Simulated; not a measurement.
# Dielectric function and optical constants of CdF2

Wanted: where CdF2 starts to absorb, how strongly, and its refractive index.

Calculated with an electronic-structure code; DFT, PBE, plane-wave PAW, default files, scalar-relativistic, independent-particle optical response without local fields.

### Step 1. The structure

The structure is cubic, space group Fm-3m (No. 225). The conventional cell has a = 5.388 Å, b = 5.388 Å, c = 5.388 Å, α = 90.00°, β = 90.00°, γ = 90.00°. Nearest to Cd lie 8 F at 2.33 Å. F has 4 Cd at 2.33 Å nearest. Farther neighbours and most contacts between anions are not listed.

### Step 2. Ground state and bands

The self-consistent density comes first; it also tells whether there is a gap, which decides the occupations and the need for a Drude term.

This step: DFT, PBE, plane-wave PAW, default files, scalar-relativistic, ground state.

The input, input.yaml:

```yaml
crystal:
  lattice:
    - [0.0, 2.694, 2.694]
    - [2.694, 0.0, 2.694]
    - [2.694, 2.694, 0.0]
  atoms:
    - { symbol: Cd, position: [0.0, 0.0, 0.0] }
    - { symbol: F, position: [0.75, 0.75, 0.75] }
    - { symbol: F, position: [0.25, 0.25, 0.25] }
kpoints:
  mp_grid: { grid: [7, 7, 7] }
  band_path:
    path:
      - [[0.0, 0.0, 0.0], [0.5, 0.0, 0.5], [0.5, 0.25, 0.75], [0.375, 0.375, 0.75], [0.0, 0.0, 0.0], [0.5, 0.5, 0.5], [0.625, 0.25, 0.625], [0.5, 0.25, 0.75], [0.5, 0.5, 0.5], [0.375, 0.375, 0.75]]
      - [[0.625, 0.25, 0.625], [0.5, 0.0, 0.5]]
    npoints: 7
scf:
  occupations: { method: fermi_dirac, width: 0.05 }
  n_extra_bands: 7
hamiltonian:
  xc: pbe
  pseudopotentials: { kind: paw }
output:
  forces: true
  stress: true
  populations: true
  write_bands: true
  write_density: true
  write_potential: true
  elf: true
  volumetric_format: npy
```

Command:

```sh
$ dft run input.yaml --threads 2 --pin off --max-ram 5120MiB --backend cpu --events-out ev --progress --plain --runs-dir out
```

Numbers of over 12 decimals in the logs are rounded to 6 here.

The log of the run:

```text
scf.n_extra_bands = 7 over 17 filled bands (N_el = 34.0): the run solves 24 bands
Engine: dft, x86_64-unknown-linux-gnu
Pseudopotentials: kind: paw
Pseudopotential: Cd, paw, valence charge 20, recommended cutoff 420 eV (normal), Cd.paw
Pseudopotential: F, paw, valence charge 7, recommended cutoff 420 eV (normal), F.paw
Functional definition: PBE
  parameter kappa = 0.804
  parameter beta = 0.066725
  exchange = pbe_x(kappa = kappa, mu = beta*pi^2/3)
  correlation = pbe_c(beta = beta)
Crystal: 3 atoms, lattice volume = 39.104 Å³
Basis set: ecut = 420 eV, 749 PW (Γ), exchange–correlation on 54×54×54 points (8 copies of the dense FFT grid, shifted against one another)
Bands: 24, of which v1, the nominal top of the filled ones, is band 17 counted from 1 (16 counted from 0)
Symmetry: 48 space group operations
Space group: Fm-3m (ITA 225), of the structure as read, at distance tolerance 3.4e-5 Å
k-points: 20 of 343
Non-local potential: Cd, projectors of the file, l = 0: 3, l = 1: 2, l = 2: 2, l = 3: 1
Non-local potential: F, projectors of the file, l = 0: 2, l = 1: 2, l = 2: 1
PAW form: soft (Blöchl's): semilocal exchange-correlation on the pseudo side does not see the compensation charge
PAW one-centre angular grid: Cd, 590 points (default); XC on 64 Gauss nodes
PAW one-centre angular grid: F, 110 points (default); XC on 64 Gauss nodes
Initial density: superposition of atomic densities (neutral atoms: chi_scale 0, normalization atom), corrected by the library's trained network
Initial wavefunctions: pseudopotential atomic-orbital guess
Functional: x = pbe(κ = 0.804, μ = 0.219515), c = pbe(β = 0.066725)
SCF iter   1: F=—  HF=-9872.134659 eV  |F-HF|=—  |Δ(HF+E_count)|=         —  Δρ=5.59e-4  dr2=1.89e-5  ethr=1.77e-3  ⟨swp⟩=5.7  Hψ=2016  notcnv=0  defer=10
preconditioner: auto → none  [insulator: Δε(μ)=3.159 eV  Ē_g=19.931 eV  σ=0.050 eV  W_gap=1.00  n_scr=14 (ndim 8)  ℏωp=30.3 eV  f_vac=0.125  D(μ)=0.00/eV (n_scr^D=0)  ε∞_Penn≈3.3]
SCF iter   2: F=—  HF=-9872.135587 eV  |F-HF|=—  |Δ(HF+E_count)|=   9.28e-4  Δρ=3.03e-4  dr2=1.52e-5  ethr=5.55e-8  ⟨swp⟩=3.0  Hψ=1126  notcnv=0  defer=20
SCF iter   3: F=—  HF=-9872.135641 eV  |F-HF|=—  |Δ(HF+E_count)|=   5.38e-5  Δρ=1.72e-4  dr2=1.48e-6  ethr=4.47e-8  ⟨swp⟩=2.1  Hψ=673  notcnv=0  defer=20
SCF iter   4: F=—  HF=-9872.135678 eV  |F-HF|=—  |Δ(HF+E_count)|=   3.79e-5  Δρ=6.38e-5  dr2=4.57e-7  ethr=4.35e-9  ⟨swp⟩=2.0  Hψ=694  notcnv=0  defer=20
iter 5 did not close the SCF: its close was put off for the readings that it lacked (scf_convergence_deferred on its scf_iter line)
SCF iter   5: F=-9872.135682 eV  HF=-9872.135682 eV  |F-HF|=1.96e-8  |Δ(HF+E_count)|=   3.41e-6  Δρ=1.73e-5  dr2=7.41e-8  ethr=1.34e-9  ⟨swp⟩=2.0  Hψ=692  notcnv=0  defer=20
SCF iter   6: F=-9872.135682 eV  HF=-9872.135682 eV  |F-HF|=6.37e-10  |Δ(HF+E_count)|=   6.37e-8  Δρ=4.52e-6  dr2=4.40e-9  ethr=2.18e-10  ⟨swp⟩=8.8  Hψ=2881  notcnv=0
SCF 1 converged in 6 iterations: F = -9872.135682 eV  dr2 = 4.40e-9
  greatest PAW one-centre occupation: 1.000 electrons in one spin orbital (limit 2), on the Cd atom at site 0 (counted from 0), in its partial waves of l = 1
NSCF: frozen V_eff on 72 k-points
SCF converged after 6 iterations
Free energy (F): -9872.135682 eV
Harris-Foulkes:  -9872.135682 eV  (|F-HF|=6.37e-10)
Internal energy: -9872.135682 eV  (E = F + TS)
E sigma→0 (E₀):  -9872.135682 eV
Fermi energy:    8.066659 eV
--- Per-component energies (eV) ---
  E_band       = -480.600042
  E_kinetic    = 918.929207
  E_local      = -4235.411454  (includes V_loc(G=0)·N_el)
  E_nonlocal   = 184.216662
  E_hartree    = 1877.299288
  E_xc         = -335.365319
  E_vxc        = -424.896792  (∫ρ·V_xc dr)
  E_paw        = -4487.951571  (= ΣΔE_a)
  E_vpaw       = -678.038737  (= ΣTr[D̂ρ^β])
  E_aug_tail   = 0.004137  (compensation charges beyond the density's cutoff)
  E_ewald      = -3793.856633
  E_smearing   = -0.000000  (= −TS)
  E_closure    = 0.000000  (closes the sum)
  Σ components = -9872.135682   (vs F -9872.135682, Δ=0.00e0)
--- Forces (eV/Å), atoms counted from 1 ---
  atom   1  Cd    -0.00000000     0.00000000     0.00000000
  atom   2  F     -0.00000000    -0.00000000     0.00000000
  atom   3  F      0.00000000     0.00000000    -0.00000000
  max |Σ_I F_I| component: 4.63e-18 eV/Å
--- Stress (GPa, compression-positive) ---
        5.456841      -0.000000      -0.000000
       -0.000000       5.456841      -0.000000
       -0.000000       0.000000       5.456841
  P = ⅓ Tr σ = 5.4568 GPa (54.568 kbar)
--- Band table (eV; the first three rows and the last of 20) ---
  k-point 0: bands = [... 13 lower, 5.4665, 5.9461, 5.9461, 5.9461, 9.5444, 19.1451, 19.1451, 19.1451, ... 3 higher]
  k-point 1: bands = [... 13 lower, 5.3315, 5.7885, 5.9605, 5.9605, 10.2789, 18.2685, 19.4429, 19.4429, ... 3 higher]
  k-point 2: bands = [... 13 lower, 4.9840, 5.1225, 6.0045, 6.0045, 11.8352, 16.9434, 20.1726, 20.1726, ... 3 higher]
  k-point 19: bands = [... 13 lower, 4.6166, 5.1452, 5.8960, 6.3848, 14.4419, 17.4847, 17.8002, 19.3496, ... 3 higher]
--- Löwdin populations: 3 sites ---
  site symbol       q [e]
     0     Cd     18.4514
     1      F      7.7066
     2      F      7.7066
  spilling = 0.003979 (of n_electrons = 34.000000)
```

It took 9.9 s on 2 threads of Intel Xeon Platinum 8259CL at 2.50GHz (Skylake/Cascade Lake), shared host; peak memory 0.37 GiB; 7.2 s of CPU time.

Reading the cycles: dr2 is the Hartree energy of the density residual (eV), the measure of convergence; HF is the Harris–Foulkes estimate of the energy, which meets the free energy F at convergence.

This step gave:

```
free energy                  : -9872.1357 eV
Fermi energy                 : 8.067 eV
gap by band count            : 3.160 eV
electrons                    : 34
symmetry operations          : 48
pressure                     : 5.457 GPa
gap on the k-mesh            : 3.160 eV
volume                       : 39.10 Å³
gap on the path              : 3.101 eV
least direct gap on the path : 3.598 eV
```

There is a gap, 3.10 eV on the path, so no carriers' term is needed. The cell is left with a pressure of 5.5 GPa, as it stands unrelaxed at this level.

Electronic bands along the path, in eV, zero at the Fermi level; v1 is the highest filled band, c1 the lowest empty one:

| point | v4 | v3 | v2 | v1 | c1 | c2 | c3 | c4 |
| --- | --- | --- | --- | --- | --- | --- | --- | --- |
| Γ | -2.60 | -2.12 | -2.12 | -2.12 | 1.48 | 11.08 | 11.08 | 11.08 |
| 0.43 of the way | -3.26 | -2.12 | -1.99 | -1.99 | 3.23 | 9.35 | 11.76 | 11.76 |
| X | -4.58 | -2.13 | -1.71 | -1.71 | 6.41 | 8.06 | 10.32 | 12.65 |
| 0.43 of the way | -4.23 | -2.17 | -2.05 | -1.67 | 6.43 | 8.49 | 10.12 | 11.96 |
| W | -3.15 | -3.15 | -2.23 | -1.62 | 6.47 | 9.88 | 10.08 | 10.08 |
| 0.57 of the way | -3.72 | -2.67 | -2.13 | -1.70 | 6.40 | 9.33 | 9.58 | 11.63 |
| K | -3.94 | -2.58 | -1.97 | -1.82 | 6.36 | 9.14 | 9.52 | 12.85 |
| 0.43 of the way | -3.18 | -2.94 | -2.04 | -2.01 | 4.50 | 8.86 | 11.33 | 12.60 |
| Γ | -2.60 | -2.12 | -2.12 | -2.12 | 1.48 | 11.08 | 11.08 | 11.08 |
| 0.43 of the way | -2.89 | -2.56 | -2.09 | -2.09 | 2.95 | 9.52 | 11.71 | 11.71 |
| L | -3.46 | -3.46 | -2.02 | -2.02 | 5.57 | 7.54 | 12.88 | 12.88 |
| 0.43 of the way | -3.63 | -3.14 | -2.03 | -1.97 | 5.79 | 7.92 | 11.80 | 12.90 |
| U | -3.94 | -2.58 | -1.97 | -1.82 | 6.36 | 9.14 | 9.52 | 12.85 |
| 0.43 of the way | -3.72 | -2.67 | -2.13 | -1.70 | 6.40 | 9.33 | 9.58 | 11.63 |
| W | -3.15 | -3.15 | -2.23 | -1.62 | 6.47 | 9.88 | 10.08 | 10.08 |
| 0.43 of the way | -3.42 | -3.10 | -2.12 | -1.81 | 6.05 | 8.41 | 11.05 | 12.02 |
| L | -3.46 | -3.46 | -2.02 | -2.02 | 5.57 | 7.54 | 12.88 | 12.88 |
| 0.43 of the way | -3.63 | -3.14 | -2.03 | -1.97 | 5.79 | 7.92 | 11.80 | 12.90 |
| K | -3.94 | -2.58 | -1.97 | -1.82 | 6.36 | 9.14 | 9.52 | 12.85 |
| jump to U | -3.94 | -2.58 | -1.97 | -1.82 | 6.36 | 9.14 | 9.52 | 12.85 |
| 0.57 of the way | -4.36 | -2.17 | -1.83 | -1.74 | 6.42 | 8.28 | 10.17 | 12.60 |
| X | -4.58 | -2.13 | -1.71 | -1.71 | 6.41 | 8.06 | 10.32 | 12.65 |

Electrostatic potential energy in the ac plane of a cell with a along [110], b along [-110] and c along [001] of the cube at fractional y = 0.000, with atoms of Cd and F within 0.2 Å of it. With pseudopotentials it is smooth inside the atoms' cores, unlike the true potential.

Ten even steps from '_' (-34 eV) to '@' (14 eV), each cell a mean:
```
::--++%%@@@@@@%%++--::--==##@@@@@@@@##==--
==++##@@%%**%%@@##++====**%%%%####%%%%**==
##%%@@%%::__::%%@@%%####%%@@++____++@@%%##
@@@@@@##..__..##@@@@@@@@@@@@--____==@@@@@@
@@@@@@@@==::++@@@@@@@@@@@@@@##::--##@@@@@@
@@@@@@@@@@@@@@@@@@@@@@@@@@@@@@@@@@@@@@@@@@
@@@@@@@@@@@@@@@@@@@@@@@@@@@@@@@@@@@@@@@@@@
@@@@@@@@@@@@@@@@@@@@@@@@@@@@@@@@@@@@@@@@@@
@@@@@@@@%%**%%@@@@@@@@@@@@@@@@####@@@@@@@@
@@@@@@%%::__::%%@@@@@@@@@@@@++____++@@@@@@
%%@@@@##..__..##@@@@%%%%@@@@--____==@@@@%%
++**%%%%==::==%%%%**++**##@@##::--##@@##**
--==**%%@@@@@@%%**==----++##@@@@@@@@##++--
::--++%%@@@@@@%%++--..::==##@@@@@@@@**==::
```

ELF in the ac plane of a cell with a along [110], b along [-110] and c along [001] of the cube at fractional y = 0.000, with atoms of Cd and F within 0.2 Å of it. It is the smooth field of the valence electrons, not physical close to the nuclei.

Ten even steps from '0' (0.00) to '9' (0.83), each cell a mean:
```
863123213687521221258
541378732455215885235
211798962122149888412
003886883000169779510
002799972000158998410
001356531000024664200
000001000000000110000
000123210000001222000
001588751000037886300
003898973000159889510
102886882011159779511
321599951233137997213
652256412566413663146
974101014798520110258
```

### Step 3. Spectrum

With the density converged, the vertical transitions are summed over the zone.

This step: DFT, PBE, plane-wave PAW, default files, scalar-relativistic, independent-particle optical response without local fields.

input.yaml, the sections that differ from step 2:

```yaml
kpoints:
  mp_grid: { grid: [7, 7, 7] }
scf:
  occupations: { method: fixed }
output:
  optics:
    e_range: [0, 20]
    de: 0.05
    sigma: 0.1
    nscf_kmesh: { grid: [10, 10, 10] }
    bands: auto
# crystal, hamiltonian: as in step 2
```

The log of the run:

```text
[...]
Crystal: 3 atoms, lattice volume = 39.104 Å³
Basis set: ecut = 420 eV, 749 PW (Γ)
Bands: 21, of which v1, the nominal top of the filled ones, is band 17 counted from 1 (16 counted from 0)
Symmetry: 48 space group operations
[...]
k-points: 20 of 343
[...]
SCF iter   1: F=—  HF=-9872.134595 eV  |F-HF|=—  |Δ(HF+E_count)|=         —  Δρ=5.66e-4  dr2=2.02e-5  ethr=1.77e-3  ⟨swp⟩=4.2  Hψ=1511  notcnv=0  defer=29
[...]
SCF iter   8: F=-9872.135558 eV  HF=-9872.135558 eV  |F-HF|=5.46e-12  |Δ(HF+E_count)|=  4.91e-11  Δρ=8.31e-8  dr2=1.70e-12  ethr=1.00e-12  ⟨swp⟩=5.2  Hψ=1292  notcnv=0
SCF 1 converged in 8 iterations: F = -9872.135558 eV  dr2 = 1.70e-12
[...]
NSCF: frozen V_eff on 47 k-points
[...]
output.optics: what the bands over the 71 summed would add to eps1, eps2 and the energy-loss function is held between a lower and an upper bound (4 Lanczos steps). eps1, eps2 and their loss function (loss_summed_bands) are given on every row as the summed bands alone make them. Along an axis, on a row where the two bounds hold the loss function to about 1 % of the greater of itself and 0.5 % of |1/eps|, its cell (loss_completed) is given, with the completed eps1 and eps2 that it is formed of (a cell that is left empty reads nan in the table and null in the record). The two bounds hold it so along every axis on all 401 rows up to 20.000 eV. [rest of the remark cut]
SCF converged after 8 iterations
Free energy (F): -9872.135558 eV
[...]
Internal energy: -9872.135558 eV  (E = F + TS)
E sigma→0 (E₀):  -9872.135558 eV
Fermi energy:    6.384815 eV
[...]
--- Band table (eV; the first three rows and the last of 20) ---
  k-point 0: bands = [... 13 lower, 5.4665, 5.9462, 5.9462, 5.9462, 9.5441, 19.1448, 19.1448, 19.1448]
  k-point 1: bands = [... 13 lower, 5.3315, 5.7886, 5.9605, 5.9605, 10.2786, 18.2683, 19.4426, 19.4426]
  k-point 2: bands = [... 13 lower, 4.9840, 5.1225, 6.0046, 6.0046, 11.8350, 16.9432, 20.1723, 20.1723]
  k-point 19: bands = [... 13 lower, 4.6166, 5.1453, 5.8961, 6.3848, 14.4416, 17.4846, 17.8000, 19.3493]
```

It took 31 s on 2 threads; peak memory 0.75 GiB; 59 s of CPU time.

Numbers from this step:

```
electronic dielectric constant ε∞, mean over x, y and z (by symmetry where fewer were run)                                                          : 2.945
absorption onset, first axis (α over 10⁴ cm⁻¹, or the direct gap if that lies higher)                                                               : 3.852 eV
main peak of Im epsilon, first axis                                                                                                                 : 10.28 eV
centre of weight of the strongest loss peak in the window                                                                                           : 15.80 eV
photocurrent from vertical transitions in a film 500 nm thick on a perfect mirror (two passes), AM1.5G, no front reflection, all carriers collected : 0.1167 mA/cm²
least direct gap on the mesh                                                                                                                        : 3.598 eV
bands summed                                                                                                                                        : 71
spectra valid up to                                                                                                                                 : 66.4909 eV
program's estimate of the k-sum error in Im epsilon                                                                                                 : 0.06 %
electrons in the f-sum                                                                                                                              : 24.94
```

The Im ε, any direction has structure finer than the step of the table below, so its rows give means over 0.5 eV, whole bins alone (the curve runs from 0 to 20 eV). Peaks (eV: height): 8.95: 1.59, 10.30: 3.28, 12.40: 3.04, 13.70: 2.92, 17.75: 1.46.

Im ε, any direction against photon energy; means over each step:

| photon energy (eV) | Im ε, any direction |
| --- | --- |
| 3.0 | 0 |
| 3.5 | 0.00910 |
| 4.0 | 0.261 |
| 4.5 | 0.862 |
| 5.0 | 1.11 |
| 5.5 | 1.23 |
| 6.0 | 1.29 |
| 6.5 | 1.32 |
| 7.0 | 1.33 |
| 7.5 | 1.33 |
| 8.0 | 1.17 |
| 8.5 | 0.999 |
| 9.0 | 1.37 |
| 9.5 | 1.21 |
| 10.0 | 2.36 |
| 10.5 | 2.74 |
| 11.0 | 1.25 |
| 11.5 | 0.958 |
| 12.0 | 1.63 |
| 12.5 | 2.36 |
| 13.0 | 1.61 |
| 13.5 | 2.46 |
| 14.0 | 2.71 |
| 14.5 | 2.51 |
| 15.0 | 1.82 |
| 15.5 | 1.19 |
| 16.0 | 1.12 |
| 16.5 | 1.02 |
| 17.0 | 0.701 |
| 17.5 | 1.31 |
| 18.0 | 1.11 |
| 18.5 | 0.934 |
| 19.0 | 0.809 |
| 19.5 | 0.611 |

Table of Re ε, any direction by photon energy:

| photon energy (eV) | Re ε, any direction |
| --- | --- |
| 0.0 | 2.95 |
| 0.5 | 2.95 |
| 1.0 | 2.97 |
| 1.5 | 3.00 |
| 2.0 | 3.05 |
| 2.5 | 3.12 |
| 3.0 | 3.23 |
| 3.5 | 3.42 |
| 4.0 | 3.85 |
| 4.5 | 3.77 |
| 5.0 | 3.50 |
| 5.5 | 3.28 |
| 6.0 | 3.10 |
| 6.5 | 2.95 |
| 7.0 | 2.82 |
| 7.5 | 2.71 |
| 8.0 | 2.48 |
| 8.5 | 2.83 |
| 9.0 | 2.75 |
| 9.5 | 3.09 |
| 10.0 | 3.50 |
| 10.5 | 1.57 |
| 11.0 | 1.37 |
| 11.5 | 2.35 |
| 12.0 | 3.01 |
| 12.5 | 1.40 |
| 13.0 | 2.40 |
| 13.5 | 2.54 |
| 14.0 | 1.27 |
| 14.5 | 0.971 |
| 15.0 | -0.0669 |
| 15.5 | 0.619 |
| 16.0 | 0.925 |
| 16.5 | 0.728 |
| 17.0 | 1.28 |
| 17.5 | 1.44 |
| 18.0 | 0.861 |
| 18.5 | 1.08 |
| 19.0 | 0.952 |
| 19.5 | 1.24 |
| 20.0 | 1.74 |

The reflectivity at normal incidence, any direction has structure finer than the step of the table below, so its rows give means over 0.5 eV, whole bins alone (the curve runs from 0 to 20 eV). Peaks (eV: height): 4.20: 11.2, 10.30: 17.0, 12.45: 15.9, 14.90: 22.1, 17.80: 8.22.

Reflectivity at normal incidence, any direction against photon energy; means over each step:

| photon energy (eV) | reflectivity at normal incidence, any direction (%) |
| --- | --- |
| 0.5 | 6.98 |
| 1.0 | 7.05 |
| 1.5 | 7.18 |
| 2.0 | 7.38 |
| 2.5 | 7.67 |
| 3.0 | 8.13 |
| 3.5 | 8.95 |
| 4.0 | 10.6 |
| 4.5 | 11.0 |
| 5.0 | 10.5 |
| 5.5 | 10.0 |
| 6.0 | 9.63 |
| 6.5 | 9.25 |
| 7.0 | 8.90 |
| 7.5 | 8.56 |
| 8.0 | 7.51 |
| 8.5 | 7.95 |
| 9.0 | 9.16 |
| 9.5 | 9.44 |
| 10.0 | 14.2 |
| 10.5 | 15.0 |
| 11.0 | 6.29 |
| 11.5 | 6.11 |
| 12.0 | 10.3 |
| 12.5 | 12.6 |
| 13.0 | 8.68 |
| 13.5 | 13.1 |
| 14.0 | 15.3 |
| 14.5 | 15.5 |
| 15.0 | 16.9 |
| 15.5 | 8.30 |
| 16.0 | 6.00 |
| 16.5 | 5.79 |
| 17.0 | 2.61 |
| 17.5 | 6.42 |
| 18.0 | 5.97 |
| 18.5 | 4.08 |
| 19.0 | 3.39 |
| 19.5 | 2.05 |

Refractive index n and extinction k against photon energy:

| photon energy (eV) | n | k |
| --- | --- | --- |
| 0 | 1.72 | 0 |
| 1 | 1.72 | 0 |
| 2 | 1.75 | 0 |
| 3 | 1.80 | 0 |
| 4 | 1.96 | 0.0485 |
| 5 | 1.89 | 0.293 |
| 6 | 1.80 | 0.360 |
| 7 | 1.72 | 0.386 |
| 8 | 1.62 | 0.368 |
| 9 | 1.72 | 0.452 |
| 10 | 1.96 | 0.598 |
| 11 | 1.26 | 0.456 |
| 12 | 1.79 | 0.434 |
| 13 | 1.62 | 0.471 |
| 14 | 1.47 | 0.943 |
| 15 | 0.872 | 0.910 |
| 16 | 1.10 | 0.526 |
| 17 | 1.17 | 0.278 |
| 18 | 1.05 | 0.482 |
| 19 | 1.04 | 0.372 |
| 20 | 1.36 | 0.321 |

Values under 1 per cm are given as 1. Absorption coefficient, any direction against photon energy:

photon energy (eV), log10 absorption coefficient, any direction (1/cm) and a bar:
```
     0.00        0.0 
     1.00        0.0 
     2.00        0.0 
     3.00        0.0 
     4.00        4.3 #####################
     5.00        5.2 #########################
     6.00        5.3 ##########################
     7.00        5.4 ###########################
     8.00        5.5 ###########################
     9.00        5.6 ###########################
    10.00        5.8 ############################
    11.00        5.7 ############################
    12.00        5.7 ############################
    13.00        5.8 ############################
    14.00        6.1 ##############################
    15.00        6.1 ##############################
    16.00        5.9 #############################
    17.00        5.7 ############################
    18.00        5.9 #############################
    19.00        5.9 #############################
    20.00        5.8 ############################
```

At chosen wavelengths:

| wavelength (nm) | n | k | R (%) | 1/α |
| --- | --- | --- | --- | --- |
| 1550 | 1.72 | 0.000 | 7.0 | over 1 mm |
| 1064 | 1.73 | 0.000 | 7.1 | over 1 mm |
| 800 | 1.73 | 0.000 | 7.2 | over 1 mm |
| 633 | 1.74 | 0.000 | 7.4 | over 1 mm |
| 532 | 1.76 | 0.000 | 7.6 | over 1 mm |
| 450 | 1.78 | 0.000 | 7.9 | over 1 mm |
| 308 | 1.97 | 0.057 | 10.7 | 431 nm |

Rows near the edge hang on the gap, which this functional as a rule makes too small, and phonon-assisted absorption is left out.

A film 1 µm thick would pass 86 % of daylight and look colourless in transmission (x = 0.313, y = 0.330).

The f-sum over the summed bands holds 24.9 of the cell's 34 electrons outside the frozen cores, 12 of which lie in bands more than 12 eV below the Fermi level, whose transitions come at higher energies. Up to 20 eV the strength has a mean oscillator energy of 11.1 eV, and these transitions give 72 % of ε∞ − 1 along x; the rest comes from higher ones.

(Continued in part 2 of 2.)

[Logs are printed without paths, hosts, clocks, repeated set-up lines and the standing remarks that a program may print on its own settings, such as how far it seeks lower states.]

[Hosts, paths, dates, database ids (printed as entryN), source tags and the programs' standing remarks are cut or masked in the printed files.]
